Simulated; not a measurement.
# 1T-MnSSe bilayer (AB) in a perpendicular field, part 2 of 3

Aim: how the 1T-MnSSe bilayer (AB) screens a field along its normal, and what the field does to its bands. A positive field points along +c.

Plane-wave DFT, PBEsol-D3(BJ), built-in PAW (the session's first sound run).

So far. Step 2 (Relaxation): The lattice constant a goes from 3.408 to 3.219 Å.

## (3) Atoms held, field 0

A sawtooth potential applies the field, turning back in the middle of the vacuum. With the dipole correction the typed value is the field outside the slab. The induced dipole is small, so the SCF threshold is tight.

The cell differs from the one that the last finished run ended in (c 48.002 → 26.551 Å).

Contents of input.yaml:

```yaml
crystal:
  lattice:
    - [3.2187897723, 0.0, 0.0]
    - [-1.6093948862, 2.7875537123, 0.0]
    - [0.0, 0.0, 26.551016631]
  atoms:
    - { symbol: Se, position: [0.6666666667, 0.3333333333, 0.3389700713], spin: -0.03 }
    - { symbol: Mn, position: [0.0, 0.0, 0.3976925228], spin: 2.25 }
    - { symbol: S, position: [0.3333333333, 0.6666666667, 0.4461497296], spin: -0.03 }
    - { symbol: Se, position: [0.0, 0.0, 0.5534849488], spin: 0.02 }
    - { symbol: Mn, position: [0.3333333333, 0.6666666667, 0.6120404629], spin: -2.34 }
    - { symbol: S, position: [0.6666666667, 0.3333333333, 0.6610299287], spin: 0.03 }
magnetization:
  spin_polarized: true
kpoints:
  mp_grid: { grid: [18, 18, 1] }
  band_path:
    path: [[0, 0, 0], [0.5, 0, 0], [0.33333333, 0.33333333, 0], [0, 0, 0]]
    npoints: 16
hamiltonian:
  xc: pbesol
  dispersion: d3bj
scf:
  occupations: { method: fermi_dirac, width: 0.02585 }
  convergence: { dr2_threshold: 1.0e-10 }
efield:
  axis: 3
  dipole_correction: true
  ramp_position: 0.97
  ramp_width: 0.06
  amplitude: 0
output:
  dos: { projected: true, e_range: [-6, 5] }
  bader: true
  write_potential: true
  write_density: true
  volumetric_format: npy
  elf: true
```

Command:

```console
$ dft run input.yaml --threads 4 --pin off --max-ram 6144MiB --backend cpu --events-out ev --progress --plain --runs-dir out
```

Numbers of over 12 decimals in the logs are rounded to 6 here.

The log of the run:

```text
[...]
Crystal: 6 atoms, lattice volume = 238.230 Å³
Basis set: ecut = 420 eV, 4733 PW (Γ)
Bands: 48, of which v1, the nominal top of the filled ones, is band 37 counted from 1 (36 counted from 0)
Symmetry: 6 space group operations
k-points: 37 of 324 (time reversal used)
[...]
Starting moments: Σ|m| = 4.7 μB on 6 of 6 sites
[...]
SCF iter   1: F=—  HF=-20357.472159 eV  |F-HF|=—  |Δ(HF+E_count)|=         —  Δρ=2.09e-2 (↑2.05e-2 ↓2.09e-2)  dr2=2.44e0  dr2_m=4.63e-1  M=-0.094 μB ∫|m|=5.186 μB  β_m=0.82  ethr=3.10e-3  p=-0.000 e·Å  D=-5.52e-7 V/Å  ΔV_dip=0.00 eV  dr2_dipole=1.02e-1  V_vac-E_F(+/−)=5.52/5.52 eV  ⟨swp⟩=10.8  Hψ=17527  notcnv=0  defer=3
[...]
efield: sawtooth ramp at fractional position 0.9700 (set: `efield.ramp_position`, or a place that a band, a saddle search or an elastic batch's reference lends), width 0.0600; the density the first Hamiltonian is built on has a dipole p = -0.000 e·Å; the dipole correction subtracts the counter field D = -5.52e-7 V/Å, which shifts the + side's vacuum level by +0.00 eV against the − side's; the planar-averaged density in the ramp window peaks in size at 8.9e-6 e/Å³
[...]
SCF iter   2: F=—  HF=-20358.324113 eV  |F-HF|=—  |Δ(HF+E_count)|=   8.52e-1  Δρ=9.72e-3 (↑9.29e-3 ↓9.72e-3)  dr2=3.95e-1  dr2_m=6.92e-2  M=-0.074 μB ∫|m|=5.376 μB  β_m=0.41  ethr=3.10e-3  p=-0.016 e·Å  D=-1.23e-2 V/Å  ΔV_dip=0.33 eV  dr2_dipole=1.52e-2  V_vac-E_F(+/−)=5.18/4.85 eV  ⟨swp⟩=2.5  Hψ=5468  notcnv=0  defer=296
density mixer auto → msr1: a metal under ldos (density of states about μ 1.01 of a free-electron gas's, 18 screened modes)
SCF iter   3: F=—  HF=-20359.773856 eV  |F-HF|=—  |Δ(HF+E_count)|=    1.45e0  Δρ=3.24e-3 (↑3.24e-3 ↓3.23e-3)  dr2=5.86e-2  dr2_m=4.54e-3  M=-0.072 μB ∫|m|=5.425 μB  β_m=0.58  ethr=5.34e-4  p=-0.020 e·Å  D=-1.50e-2 V/Å  ΔV_dip=0.40 eV  dr2_dipole=1.51e-3  V_vac-E_F(+/−)=5.17/4.77 eV  ⟨swp⟩=2.9  Hψ=5429  notcnv=0  defer=296
[...]
SCF iter  14: F=-20360.204100 eV  HF=-20360.204100 eV  |F-HF|=7.28e-11  |Δ(HF+E_count)|=  7.28e-12  Δρ=3.47e-8 (↑3.47e-8 ↓2.40e-8)  dr2=1.38e-11  dr2_m=3.90e-13  M=-0.078 μB ∫|m|=5.339 μB  ethr=1.00e-12  p=-0.026 e·Å  D=-1.96e-2 V/Å  ΔV_dip=0.52 eV  dr2_dipole=1.40e-12  V_vac-E_F(+/−)=5.49/4.97 eV  ⟨swp⟩=12.4  Hψ=13794  notcnv=0
SCF 1 converged in 14 iterations: F = -20360.204100 eV  dr2 = 1.38e-11
[...]
NSCF: frozen V_eff on 49 k-points
efield: sawtooth ramp at fractional position 0.9700 (kept from the solve that this one continues, or follows in the run), width 0.0600; the density the first Hamiltonian is built on has a dipole p = -0.026 e·Å; the dipole correction subtracts the counter field D = -1.96e-2 V/Å, which shifts the + side's vacuum level by +0.52 eV against the − side's; the planar-averaged density in the ramp window peaks in size at 8.7e-6 e/Å³
SCF converged after 14 iterations
Magnetization: -0.0779 μB (36.9610 up, 37.0390 down)
Absolute magnetization: 5.3359 μB (∫|ρ↑−ρ↓|, with the PAW one-centre terms)
[...]
Per-site moments (μB) at R_I (Å): [(-0.027091, 1.000638), (2.267691, 0.932364), (-0.026368, 0.932364), (0.023138, 0.999464), (-2.334033, 0.935694), (0.029384, 0.935694)]
Free energy (F): -20360.204100 eV
[...]
Internal energy: -20360.198962 eV  (E = F + TS)
E sigma→0 (E₀):  -20360.201531 eV
Entropy (-TS):   -0.005138 eV (-0.856 meV/atom)
Fermi energy:    1.772273 eV
Dipole field:    D = -0.019561 V/Å  (p = -0.025754 e·Å, saw-weighted, corrected)
Work function:   Φ+ = 5.4896 eV   Φ− = 4.9702 eV
Levels:          The Fermi level and band energies are counted from a zero that moves with the ramp; work functions are not
[...]
--- Band table (eV; the first three rows and the last of 74) ---
  k-point 0 ↑: bands = [... 33 lower, 1.7196, 1.7196, 2.3694, 2.3694, 2.3762, 2.5560, 2.5560, 4.3636, ... 7 higher]
  k-point 1 ↑: bands = [... 33 lower, 1.4885, 1.5791, 2.1074, 2.3020, 2.3594, 2.6593, 2.7403, 4.0921, ... 7 higher]
  k-point 2 ↑: bands = [... 33 lower, 0.9920, 1.3007, 1.9295, 2.0525, 2.2876, 2.8521, 2.9153, 3.5120, ... 7 higher]
  k-point 36 ↓: bands = [... 33 lower, -1.0097, 0.0097, 0.5759, 0.6469, 2.4901, 2.4971, 2.7417, 2.7804, ... 7 higher]
--- Bader charges: 6 sites ---
  site symbol  charge [e]  shift [e]    m [muB]
     0     Se     -0.4086     0.0009    -0.0167
     1     Mn      0.9656     0.0009     2.4332
     2      S     -0.5840     0.0001    -0.0045
     3     Se     -0.3840     0.0009     0.0134
     4     Mn      0.9750     0.0011    -2.5025
     5      S     -0.5641     0.0001    -0.0009
  estimated error of the sums over rays = 6.6e-4 e
```

The job ended after 32 s (4 threads of Intel Xeon 6975P-C (Granite Rapids), shared host; peak memory 1.4 GiB).

The column dr2 measures how far the density is from self-consistency, as an energy; F and HF (Harris–Foulkes) agree once it is small.

This step gave:

```yaml
energy_at_zero_smearing: -20360.2015 eV
total_moment: -0.07792 μB
site_moments: -0.02709, 2.268, -0.02637, 0.02314, -2.334, 0.02938 μB
work_function_upper_face: 5.490 eV
work_function_lower_face: 4.970 eV
dipole_along_the_normal: -0.02575 e·Å
step_between_the_vacuum_levels: 0.5194 eV
```

Running mean over a fixed 2.5 Å (it still follows the layers) of the planar mean; the ramp of the sawtooth is left out. Table of electron's electrostatic potential energy less the Fermi level by z:

| z (Å) | electron's electrostatic potential energy less the Fermi level (eV) |
| --- | --- |
| 3.5 | 4.97 |
| 4.0 | 4.97 |
| 4.5 | 4.97 |
| 5.0 | 4.97 |
| 5.5 | 4.96 |
| 6.0 | 4.93 |
| 6.5 | 4.79 |
| 7.0 | 4.12 |
| 7.5 | 2.39 |
| 8.0 | 0.302 |
| 8.5 | -1.80 |
| 9.0 | -4.10 |
| 9.5 | -6.67 |
| 10.0 | -7.85 |
| 10.5 | -8.44 |
| 11.0 | -8.76 |
| 11.5 | -7.60 |
| 12.0 | -4.68 |
| 12.5 | -2.16 |
| 13.0 | -0.830 |
| 13.5 | -0.379 |
| 14.0 | -1.22 |
| 14.5 | -3.12 |
| 15.0 | -5.76 |
| 15.5 | -7.51 |
| 16.0 | -8.13 |
| 16.5 | -8.60 |
| 17.0 | -8.23 |
| 17.5 | -5.69 |
| 18.0 | -2.61 |
| 18.5 | 0.104 |
| 19.0 | 2.81 |
| 19.5 | 4.76 |
| 20.0 | 5.34 |
| 20.5 | 5.46 |
| 21.0 | 5.48 |
| 21.5 | 5.49 |
| 22.0 | 5.49 |
| 22.5 | 5.49 |
| 23.0 | 5.49 |

The density of states has structure finer than the step of the table below, so its rows give means over 0.25 eV, whole bins alone (the curve runs from -6 to 1.99 eV). Peaks (eV: height): total -5.170: 10.00, -2.830: 11.2, 0.920: 13.5, 1.000: 10.9, 1.170: 11.6, 1.220: 11.0, 1.690: 13.5; up -5.170: 7.83, -4.040: 5.60, -3.930: 5.51, -3.710: 5.47, -2.830: 8.75, 1.000: 6.46, 1.220: 7.10; down -5.450: 7.11, -3.900: 5.72, -2.880: 5.10, -2.330: 4.96, 0.920: 10.3, 1.170: 6.03, 1.690: 8.35.

Table of density of states by energy, zero at the Fermi level; means over each step; values in states/eV a cell:

| energy (eV) | total | up | down |
| --- | --- | --- | --- |
| -5.75 | 3.13 | 1.57 | 1.56 |
| -5.50 | 6.12 | 2.81 | 3.31 |
| -5.25 | 5.97 | 3.23 | 2.74 |
| -5.00 | 4.39 | 2.04 | 2.35 |
| -4.75 | 2.45 | 0.998 | 1.45 |
| -4.50 | 4.71 | 2.73 | 1.98 |
| -4.25 | 4.66 | 2.02 | 2.64 |
| -4.00 | 6.49 | 3.78 | 2.71 |
| -3.75 | 6.22 | 2.81 | 3.42 |
| -3.50 | 4.78 | 1.95 | 2.82 |
| -3.25 | 5.56 | 2.67 | 2.89 |
| -3.00 | 6.47 | 3.44 | 3.04 |
| -2.75 | 6.86 | 3.87 | 3.00 |
| -2.50 | 5.75 | 2.83 | 2.92 |
| -2.25 | 6.50 | 3.19 | 3.31 |
| -2.00 | 4.29 | 2.40 | 1.90 |
| -1.75 | 6.33 | 3.17 | 3.16 |
| -1.50 | 4.82 | 2.37 | 2.45 |
| -1.25 | 4.74 | 2.36 | 2.38 |
| -1.00 | 5.20 | 2.56 | 2.64 |
| -0.75 | 2.85 | 1.44 | 1.41 |
| -0.50 | 1.99 | 0.893 | 1.10 |
| -0.25 | 2.53 | 1.22 | 1.31 |
| 0.00 | 2.76 | 1.36 | 1.40 |
| 0.25 | 3.98 | 2.13 | 1.86 |
| 0.50 | 2.46 | 1.19 | 1.27 |
| 0.75 | 2.93 | 1.49 | 1.43 |
| 1.00 | 8.97 | 3.74 | 5.22 |
| 1.25 | 7.98 | 4.19 | 3.79 |
| 1.50 | 3.90 | 2.50 | 1.40 |
| 1.75 | 5.45 | 2.44 | 3.00 |

Projected DOS per atom over height of the atomic layer and energy from the Fermi level. Layers: Se Mn S Se Mn S from below.

Ten even steps from '_' (0.22 states/eV) to '@' (3.53 states/eV), each cell a mean:
```
..--....::..
__::____==__
..@@....%%..
__::____::__
__::____::__
__::____..__
__..____..__
__..____..__
..--__..--..
..--__..--..
..--....--..
::--..::::..
::::..::--..
::--::::==::
..::::..::::
..::....::::
..==::__--::
..::....::::
____________
::..::::..::
::__--::..::
____....____
```
Columns: height of the atomic layer (Å) from 9 to 17.6 (not evenly spaced); rows upwards: energy from the Fermi level (eV) from -5.96 to 1.96.

Projected DOS per atom, spin up over height of the atomic layer and energy from the Fermi level. Layers: Se Mn S Se Mn S from below.

Ten even steps from '0' (0.05 states/eV) to '9' (2.74 states/eV), each cell a mean:
```
221010
010040
010190
000010
000030
000020
000010
110000
141000
030100
041101
130101
130101
120132
110112
010111
142000
021101
000000
111202
212101
001000
```
Columns: height of the atomic layer (Å) from 9 to 17.6 (not evenly spaced); rows upwards: energy from the Fermi level (eV) from -5.96 to 1.96.

Projected DOS per atom, spin down over height of the atomic layer and energy from the Fermi level. Layers: Se Mn S Se Mn S from below.

Ten even steps from '_' (0.04 states/eV) to '@' (3.13 states/eV), each cell a mean:
```
__..__..::..
__..____..__
..@@____..__
__::________
__::________
__::________
__..________
________..__
______..--..
..______--__
..______--__
..__....::__
..__....--__
........::__
....::__..__
......__::..
________--::
____....::..
____________
..__..__....
..__::::....
____________
```
Columns: height of the atomic layer (Å) from 9 to 17.6 (not evenly spaced); rows upwards: energy from the Fermi level (eV) from -5.96 to 1.96.

Deep bands are left out, so band numbers here count from the lowest band kept and differ from the log's. Electronic bands along the path, in eV, zero at the Fermi level; # counts the bands kept:

| point | up #12 | up #14 | up #15 | up #16 | down #12 | down #14 | down #15 | down #16 |
| --- | --- | --- | --- | --- | --- | --- | --- | --- |
| Γ | -0.05 | 0.60 | 0.60 | 0.60 | -0.13 | 0.64 | 0.64 | 0.71 |
| halfway | -1.44 | -0.71 | -0.06 | -0.04 | -1.38 | -0.75 | -0.11 | 0.02 |
| M | -1.80 | -1.29 | -1.28 | -0.42 | -1.78 | -1.33 | -1.28 | -0.51 |
| halfway | -2.50 | -1.42 | -1.12 | 0.33 | -2.58 | -1.41 | -1.10 | 0.26 |
| K | -2.71 | -1.23 | -1.13 | 0.74 | -2.78 | -1.20 | -1.13 | 0.72 |
| halfway | -1.65 | -0.96 | -0.36 | 0.35 | -1.65 | -0.84 | -0.38 | 0.24 |
| Γ | -0.05 | 0.60 | 0.60 | 0.60 | -0.13 | 0.64 | 0.64 | 0.71 |

Spin density in the ca plane at fractional y = 0.000, with atoms of Mn and Se within 0.2 Å of it.

Values in e/Å³, 5 rows by 16 columns, each cell a mean:
```
 0.0  0.0  0.0  0.0  0.0  0.0  0.0  0.0  0.9  0.7  0.0  0.0  0.0  0.0  0.0  0.0
 0.0  0.0  0.0  0.0  0.0  0.0  0.0  0.0  0.1  0.0  0.0  0.0  0.0  0.0 -0.1  0.0
 0.0  0.0  0.0  0.0  0.0  0.0  0.0  0.0  0.0  0.0  0.0  0.0  0.0  0.0 -0.1  0.0
 0.0  0.0  0.0  0.0  0.0  0.0  0.0  0.0  0.1  0.1  0.0  0.0  0.0  0.0  0.0  0.0
 0.0  0.0  0.0  0.0  0.0  0.0  0.0  0.0  1.4  1.2  0.0  0.0  0.0  0.0  0.0  0.0
```
Columns run along c (16.0 Å, from fractional 0.07 to 0.67 of the cell), rows up along a (3.2 Å). Atoms in or near the plane, at fractional coordinates: Mn at (0.40, 0.00), Se at (0.55, 0.00).

Valence density in the ca plane at fractional y = 0.000, with atoms of Mn and Se within 0.2 Å of it. It is the smooth field of the valence electrons, not physical close to the nuclei.

Values in e/Å³, 5 rows by 16 columns, each cell a mean:
```
 0  0  0  0  0  0  1  8  1  0  0  9  1  0  0  0
 0  0  0  0  0  0  0  0  0  0  0  0  0  0  0  0
 0  0  0  0  0  0  0  0  0  0  0  0  0  1  1  0
 0  0  0  0  0  0  0  1  0  0  0  1  0  0  0  0
 0  0  0  0  0  0  1 13  1  0  0 16  2  0  0  0
```
Columns run along c (16.0 Å, from fractional 0.12 to 0.72 of the cell), rows up along a (3.2 Å). Atoms in or near the plane, at fractional coordinates: Mn at (0.40, 0.00), Se at (0.55, 0.00).

ELF in the ca plane at fractional y = 0.000, with atoms of Mn and Se within 0.2 Å of it. It is the smooth field of the valence electrons, not physical close to the nuclei.

Values, 5 rows by 16 columns, each cell a mean:
```
0.00 0.00 0.00 0.00 0.05 0.21 0.26 0.60 0.24 0.11 0.62 0.58 0.61 0.17 0.16 0.06
0.00 0.00 0.00 0.03 0.30 0.62 0.51 0.21 0.59 0.43 0.28 0.62 0.40 0.26 0.65 0.42
0.00 0.00 0.00 0.05 0.46 0.73 0.61 0.29 0.72 0.60 0.09 0.29 0.21 0.30 0.81 0.62
0.00 0.00 0.00 0.02 0.20 0.51 0.42 0.25 0.47 0.32 0.40 0.72 0.50 0.23 0.51 0.29
0.00 0.00 0.00 0.00 0.03 0.14 0.25 0.73 0.22 0.08 0.67 0.46 0.61 0.15 0.08 0.03
```
Columns run along c (16.0 Å, from fractional 0.12 to 0.72 of the cell), rows up along a (3.2 Å). Atoms in or near the plane, at fractional coordinates: Mn at (0.40, 0.00), Se at (0.55, 0.00).

The work function of the upper face is 5.49 eV.

## (4) Single point, field 0.05 V/Å

input.yaml, as its differences from that of step 3:

```diff
@@ -30,6 +30,4 @@
   ramp_width: 0.06
-  amplitude: 0
+  amplitude: 0.05
 output:
-  dos: { projected: true, e_range: [-6, 5] }
-  bader: true
   write_potential: true
@@ -37,2 +35 @@
   volumetric_format: npy
-  elf: true
```

The log of the run:

```text
[...]
Crystal: 6 atoms, lattice volume = 238.230 Å³
Basis set: ecut = 420 eV, 4733 PW (Γ)
Bands: 48, of which v1, the nominal top of the filled ones, is band 37 counted from 1 (36 counted from 0)
Symmetry: 6 space group operations
k-points: 37 of 324 (time reversal used)
[...]
Starting moments: Σ|m| = 4.7 μB on 6 of 6 sites
[...]
k-point 0 ↑: bands = [... 33 lower, 1.7191, 1.7191, 2.3661, 2.3661, 2.3779, 2.5555, 2.5555, 4.3594, ... 7 higher]
  k-point 1 ↑: bands = [... 33 lower, 1.4881, 1.5786, 2.1075, 2.2989, 2.3557, 2.6590, 2.7413, 4.0879, ... 7 higher]
  k-point 2 ↑: bands = [... 33 lower, 0.9904, 1.3003, 1.9285, 2.0509, 2.2839, 2.8519, 2.9164, 3.5079, ... 7 higher]
  k-point 36 ↓: bands = [... 33 lower, -1.0123, 0.0080, 0.5746, 0.6460, 2.4894, 2.4936, 2.7371, 2.7766, ... 7 higher]
[key lines of the parts left out:]
SCF converged after 14 iterations
Magnetization: -0.0803 μB (36.9599 up, 37.0401 down)
Free energy (F): -20360.203478 eV
Fermi energy:    1.770204 eV
Dipole field:    D = 0.000665 V/Å  (p = 0.000875 e·Å, saw-weighted, corrected)
```

Wall time 24 s (4 threads); peak memory 1.4 GiB.

The dipole is 8.8e-4 e·Å, 0.0266 e·Å from its value without field.

## (5) Single point, field -0.05 V/Å

input.yaml, as its differences from that of step 4:

```diff
@@ -30,3 +30,3 @@
   ramp_width: 0.06
-  amplitude: 0.05
+  amplitude: -0.05
 output:
```

The log of the run:

```text
[...]
Crystal: 6 atoms, lattice volume = 238.230 Å³
Basis set: ecut = 420 eV, 4733 PW (Γ)
Bands: 48, of which v1, the nominal top of the filled ones, is band 37 counted from 1 (36 counted from 0)
Symmetry: 6 space group operations
k-points: 37 of 324 (time reversal used)
[...]
Starting moments: Σ|m| = 4.7 μB on 6 of 6 sites
[...]
k-point 0 ↑: bands = [... 33 lower, 1.7200, 1.7200, 2.3725, 2.3725, 2.3743, 2.5564, 2.5564, 4.3676, ... 7 higher]
  k-point 1 ↑: bands = [... 33 lower, 1.4887, 1.5794, 2.1072, 2.3049, 2.3628, 2.6594, 2.7391, 4.0961, ... 7 higher]
  k-point 2 ↑: bands = [... 33 lower, 0.9933, 1.3010, 1.9303, 2.0540, 2.2912, 2.8522, 2.9140, 3.5160, ... 7 higher]
  k-point 36 ↓: bands = [... 33 lower, -1.0073, 0.0112, 0.5771, 0.6476, 2.4906, 2.5004, 2.7460, 2.7840, ... 7 higher]
[key lines of the parts left out:]
SCF converged after 14 iterations
Magnetization: -0.0756 μB (36.9622 up, 37.0378 down)
Free energy (F): -20360.206053 eV
Fermi energy:    1.774143 eV
Dipole field:    D = -0.039788 V/Å  (p = -0.052382 e·Å, saw-weighted, corrected)
```

Elapsed: 24 s, on 4 threads; peak memory 1.4 GiB.

The dipole is -0.0524 e·Å, -0.0266 e·Å from its value without field.

## (6) Single point, field 0.1 V/Å

input.yaml, as its differences from that of step 5:

```diff
@@ -30,3 +30,3 @@
   ramp_width: 0.06
-  amplitude: -0.05
+  amplitude: 0.1
 output:
```

The log of the run:

```text
[...]
Crystal: 6 atoms, lattice volume = 238.230 Å³
Basis set: ecut = 420 eV, 4733 PW (Γ)
Bands: 48, of which v1, the nominal top of the filled ones, is band 37 counted from 1 (36 counted from 0)
Symmetry: 6 space group operations
k-points: 37 of 324 (time reversal used)
[...]
Starting moments: Σ|m| = 4.7 μB on 6 of 6 sites
[...]
k-point 0 ↑: bands = [... 33 lower, 1.7183, 1.7183, 2.3626, 2.3626, 2.3795, 2.5548, 2.5548, 4.3551, ... 7 higher]
  k-point 1 ↑: bands = [... 33 lower, 1.4875, 1.5780, 2.1074, 2.2957, 2.3519, 2.6586, 2.7421, 4.0835, ... 7 higher]
  k-point 2 ↑: bands = [... 33 lower, 0.9887, 1.2997, 1.9273, 2.0491, 2.2801, 2.8514, 2.9173, 3.5036, ... 7 higher]
  k-point 36 ↓: bands = [... 33 lower, -1.0152, 0.0062, 0.5730, 0.6450, 2.4885, 2.4899, 2.7324, 2.7726, ... 7 higher]
[key lines of the parts left out:]
SCF converged after 14 iterations
Magnetization: -0.0827 μB (36.9586 up, 37.0414 down)
Free energy (F): -20360.204187 eV
Fermi energy:    1.767938 eV
Dipole field:    D = 0.020896 V/Å  (p = 0.027510 e·Å, saw-weighted, corrected)
```

Run time: 25 s. Hardware: 4 threads; peak memory 1.4 GiB.

The dipole is 0.0275 e·Å, 0.0533 e·Å from its value without field.

## (7) Atoms held, field 0.2 V/Å

input.yaml, as its differences from that of step 6:

```diff
@@ -30,3 +30,3 @@
   ramp_width: 0.06
-  amplitude: 0.1
+  amplitude: 0.2
 output:
```

The log of the run:

```text
[...]
Crystal: 6 atoms, lattice volume = 238.230 Å³
Basis set: ecut = 420 eV, 4733 PW (Γ)
Bands: 48, of which v1, the nominal top of the filled ones, is band 37 counted from 1 (36 counted from 0)
Symmetry: 6 space group operations
k-points: 37 of 324 (time reversal used)
[...]
Starting moments: Σ|m| = 4.7 μB on 6 of 6 sites
[...]
k-point 0 ↑: bands = [... 33 lower, 1.7164, 1.7164, 2.3550, 2.3550, 2.3819, 2.5530, 2.5530, 4.3460, ... 7 higher]
  k-point 1 ↑: bands = [... 33 lower, 1.4858, 1.5761, 2.1065, 2.2889, 2.3438, 2.6572, 2.7431, 4.0743, ... 7 higher]
  k-point 2 ↑: bands = [... 33 lower, 0.9847, 1.2979, 1.9241, 2.0453, 2.2718, 2.8500, 2.9185, 3.4945, ... 7 higher]
  k-point 36 ↓: bands = [... 33 lower, -1.0213, 0.0019, 0.5694, 0.6423, 2.4820, 2.4862, 2.7225, 2.7642, ... 7 higher]
[key lines of the parts left out:]
SCF converged after 14 iterations
Magnetization: -0.0876 μB (36.9562 up, 37.0438 down)
Free energy (F): -20360.209602 eV
Fermi energy:    1.762817 eV
Dipole field:    D = 0.061367 V/Å  (p = 0.080792 e·Å, saw-weighted, corrected)
```

Wall time 24 s (4 threads); peak memory 1.4 GiB.

The dipole is 0.0808 e·Å, 0.107 e·Å from its value without field.

[end of part 2 of 3]

[Logs are printed without paths, hosts, clocks, repeated set-up lines and the standing remarks that a program may print on its own settings, such as how far it seeks lower states.]

[Hosts, paths, dates, database ids (printed as entryN), source tags and the programs' standing remarks are cut or masked in the printed files.]

[Maps of the electrostatic potential energy from the program leave out the sawtooth potential of an applied field or a dipole correction, so their vacuum need not be flat; planar profiles and work functions include it.]
